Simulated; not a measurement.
# Simulated STM of Ni(110)-(2x1)-S added row, part 2 of 2

Aim: Tersoff-Hamann images and vacuum spectra of Ni(110)-(2x1)-S added row.

Plane-wave DFT, LDA, built-in PAW (the session's first sound run).

So far, work function, upper face (eV): step 2 (relaxation) 5.24.

## (3) Images and spectra (continued)

Band density in the cb plane at fractional x = 0.500, with atoms of Ni and S within 0.2 Å of it.

Ten steps, logarithmic in the rise over the least value, from '0' (0.00 Å⁻³) to '9' (0.50 Å⁻³), each cell a mean:
```
00000000001111000110011122100000000000000000
00000000012553101353001222100000000000000000
00000000014895202687300111000000000000000000
00000000014896202597310000000000000000000000
00000000002564101355200000000000000000000000
00000000001111000111000000000000000000000000
00000000000010000000000000000000000000000000
00000000001332100133100000000000000000000000
00000000013785101476310000000000000000000000
00000000014896202698310010000000000000000000
00000000013784101475101121000000000000000000
00000000001332000121001222100000000000000000
00000000000000000000011012100000000000000000
```
Columns run along c (16.0 Å, from fractional 0.24 to 0.94 of the cell), rows up along b (5.0 Å). Atoms in or near the plane, at fractional coordinates: Ni at (0.43, 0.25), Ni at (0.43, 0.75), Ni at (0.53, 0.26), Ni at (0.53, 0.74), S at (0.61, 0.00).

Band density in the cb plane at fractional x = 0.500, with atoms of Ni and S within 0.2 Å of it.

Ten steps, logarithmic in the rise over the least value, from '0' (0.0 Å⁻³) to '9' (2.9 Å⁻³), each cell a mean:
```
00000000000111000111001112100000000000000000
00000000002453101354101111000000000000000000
00000000014896202697300110000000000000000000
00000000014885202698410000000000000000000000
00000000002453101365310000000000000000000000
00000000000110000121100000000000000000000000
00000000000000000010000000000000000000000000
00000000001331001243200000000000000000000000
00000000013674101587310000000000000000000000
00000000014896202698410000000000000000000000
00000000013675202576201111000000000000000000
00000000001232000232001121100000000000000000
00000000000000000000001012100000000000000000
```
Columns run along c (16.0 Å, from fractional 0.24 to 0.94 of the cell), rows up along b (5.0 Å). Atoms in or near the plane, at fractional coordinates: Ni at (0.43, 0.25), Ni at (0.43, 0.75), Ni at (0.53, 0.26), Ni at (0.53, 0.74), S at (0.61, 0.00).

By hand: a state at energy E under a flat barrier decays with κ = 0.512 √(barrier in eV) Å⁻¹. For the window at +0.1 V the mean barrier is 5.23 − (+0.05) = 5.18 eV, so κ = 1.17 Å⁻¹ for states at the zone centre; the fit gives 1.37 Å⁻¹. It is larger, as for states with momentum along the surface, which decay faster.

Over the biases and setpoints the corrugation runs from 0.62 to 0.78 Å.

## (4) A changed input

A run with a changed input: it repeats the earlier run that gave the images with kpoints.mp_grid.grid from [18, 12, 1] to [4, 3, 1]; its output block differs too.

Input file input.yaml:

```yaml
crystal:
  lattice:
    - [3.52, 0.0, 0.0]
    - [0.0, 4.9780317396, 0.0]
    - [0.0, 0.0, 22.8780317396]
  atoms:
    - { symbol: Ni, position: [0.0, 0.0, 0.371535458], spin: 0.7 }
    - { symbol: Ni, position: [0.0, 0.5, 0.371535458], spin: 0.7 }
    - { symbol: Ni, position: [0.5, 0.25, 0.4259329669], spin: 0.7 }
    - { symbol: Ni, position: [0.5, 0.75, 0.4259329669], spin: 0.7 }
    - { symbol: Ni, position: [0.0, 0.0, 0.4715931324], spin: 0.7 }
    - { symbol: Ni, position: [0.0, 0.5, 0.4774397806], spin: 0.7 }
    - { symbol: Ni, position: [0.5, 0.258795032, 0.5297892431], spin: 0.7 }
    - { symbol: Ni, position: [0.5, 0.741204968, 0.5297892431], spin: 0.7 }
    - { symbol: Ni, position: [0.0, 0.0, 0.5705241984], spin: 0.7 }
    - { symbol: S, position: [0.5, 0.0, 0.6119093325] }
magnetization:
  spin_polarized: true
kpoints:
  mp_grid: { grid: [4, 3, 1] }
hamiltonian:
  xc: lda
scf:
  occupations: { method: fermi_dirac, width: 0.05 }
  convergence: { dr2_threshold: 1.0e-09 }
  n_extra_bands: 22
efield:
  axis: 3
  dipole_correction: true
  ramp_position: 0.97
  ramp_width: 0.06
output:
  band_densities: [{ e_range: [-0.5, 0] }, { e_range: [0, 0.5] }]
  write_potential: true
  write_density: true
  volumetric_format: npy
```

Started as:

```console
> dft run input.yaml --threads 4 --pin off --max-ram 6144MiB --backend cpu --events-out ev --progress --plain --runs-dir out
```

The job ended after 41 s (4 threads of Arm Neoverse V1, shared host; peak memory 1.3 GiB).

```
                      quantity  this run  earlier run  difference
work function, upper face (eV)     5.237        5.235      0.0018
work function, lower face (eV)     4.804        4.835      -0.031
 dipole along the normal (e·Å)  -0.04191     -0.03875     -0.0032
             total moment (μB)     5.105        4.812        0.29
decay constant at -0.5 V (Å⁻¹)     1.315        1.311      0.0043
decay constant at +0.5 V (Å⁻¹)     1.307        1.284       0.023
```

What moves beyond 0.01 in its unit (for the dipole 0.5 % and 5e-5 e·Å): dipole along the normal (-0.00315 e·Å), total moment (+0.293 μB), work function, lower face (-0.0307 eV) and decay constant at +0.5 V (+0.0232 Å⁻¹).

The change shows in the results, which are not taken further.

## (5) The same run with other settings: crystal.symmetry = {"detect": false}

Another changed input: it repeats the earlier run that gave the images with crystal.symmetry to detect: false; its output block differs too.

input.yaml, as its differences from that of step 4:

```diff
@@ -16,2 +16,3 @@
     - { symbol: S, position: [0.5, 0.0, 0.6119093325] }
+  symmetry: { detect: false }
 magnetization:
@@ -19,3 +20,3 @@
 kpoints:
-  mp_grid: { grid: [4, 3, 1] }
+  mp_grid: { grid: [18, 12, 1] }
 hamiltonian:
```

It took 12 min on 4 threads; peak memory 4.5 GiB.

```
                      quantity  this run  earlier run  difference
work function, upper face (eV)     5.235        5.235     -1.4e-5
work function, lower face (eV)     4.835        4.835      2.1e-5
 dipole along the normal (e·Å)  -0.03875     -0.03875      3.4e-6
             total moment (μB)     4.812        4.812     -1.8e-6
decay constant at -0.5 V (Å⁻¹)     1.311        1.311      3.4e-7
decay constant at +0.5 V (Å⁻¹)     1.284        1.284     -2.6e-6
```

Nothing in the table moves by 0.01 in its unit (for the dipole 0.5 % and 5e-5 e·Å).

## (6) Outcome

```yaml
work_function: 5.23 eV
filled_states_sample_bias_minus_0p1_v_setpoint_the_mean_density_at_4_a: corrugation 0.65 Å, highest over S
filled_states_sample_bias_minus_0p5_v_setpoint_the_mean_density_at_4_a: corrugation 0.71 Å, highest over S
filled_states_sample_bias_minus_1_v_setpoint_the_mean_density_at_4_a: corrugation 0.78 Å, highest over S
empty_states_sample_bias_plus_0p1_v_setpoint_the_mean_density_at_4_a: corrugation 0.70 Å, highest over S
empty_states_sample_bias_plus_0p5_v_setpoint_the_mean_density_at_4_a: corrugation 0.62 Å, highest over S
empty_states_sample_bias_plus_1_v_setpoint_the_mean_density_at_4_a: corrugation 0.74 Å, highest over S
```

What this shows: The bright spots lie over S in the filled states and over S in the empty states, with corrugations from 0.62 to 0.78 Å. Between 3 and 5 Å the density falls as exp(−2κz) with κ from 1.24 to 1.37 Å⁻¹, so the current drops by a factor of 12 to 15 per ångström. A spin-polarised tip changes the corrugation; over all biases run the largest change is from 0.71 to 0.68 Å. Windows of 0.1 eV or less hold few states of the mesh, so their images are sensitive to sampling. The Tersoff-Hamann model takes an s-wave tip and leaves out forces between tip and sample. Images nearer than 3 Å are at the edge of what it can describe. The in-plane cell was held at the value typed in, not relaxed. The magnetic order is the one reached from the typed start; other orders were not compared.

[Logs are printed without paths, hosts, clocks, repeated set-up lines and the standing remarks that a program may print on its own settings, such as how far it seeks lower states.]

[Hosts, paths, dates, database ids (printed as entryN), source tags and the programs' standing remarks are cut or masked in the printed files.]
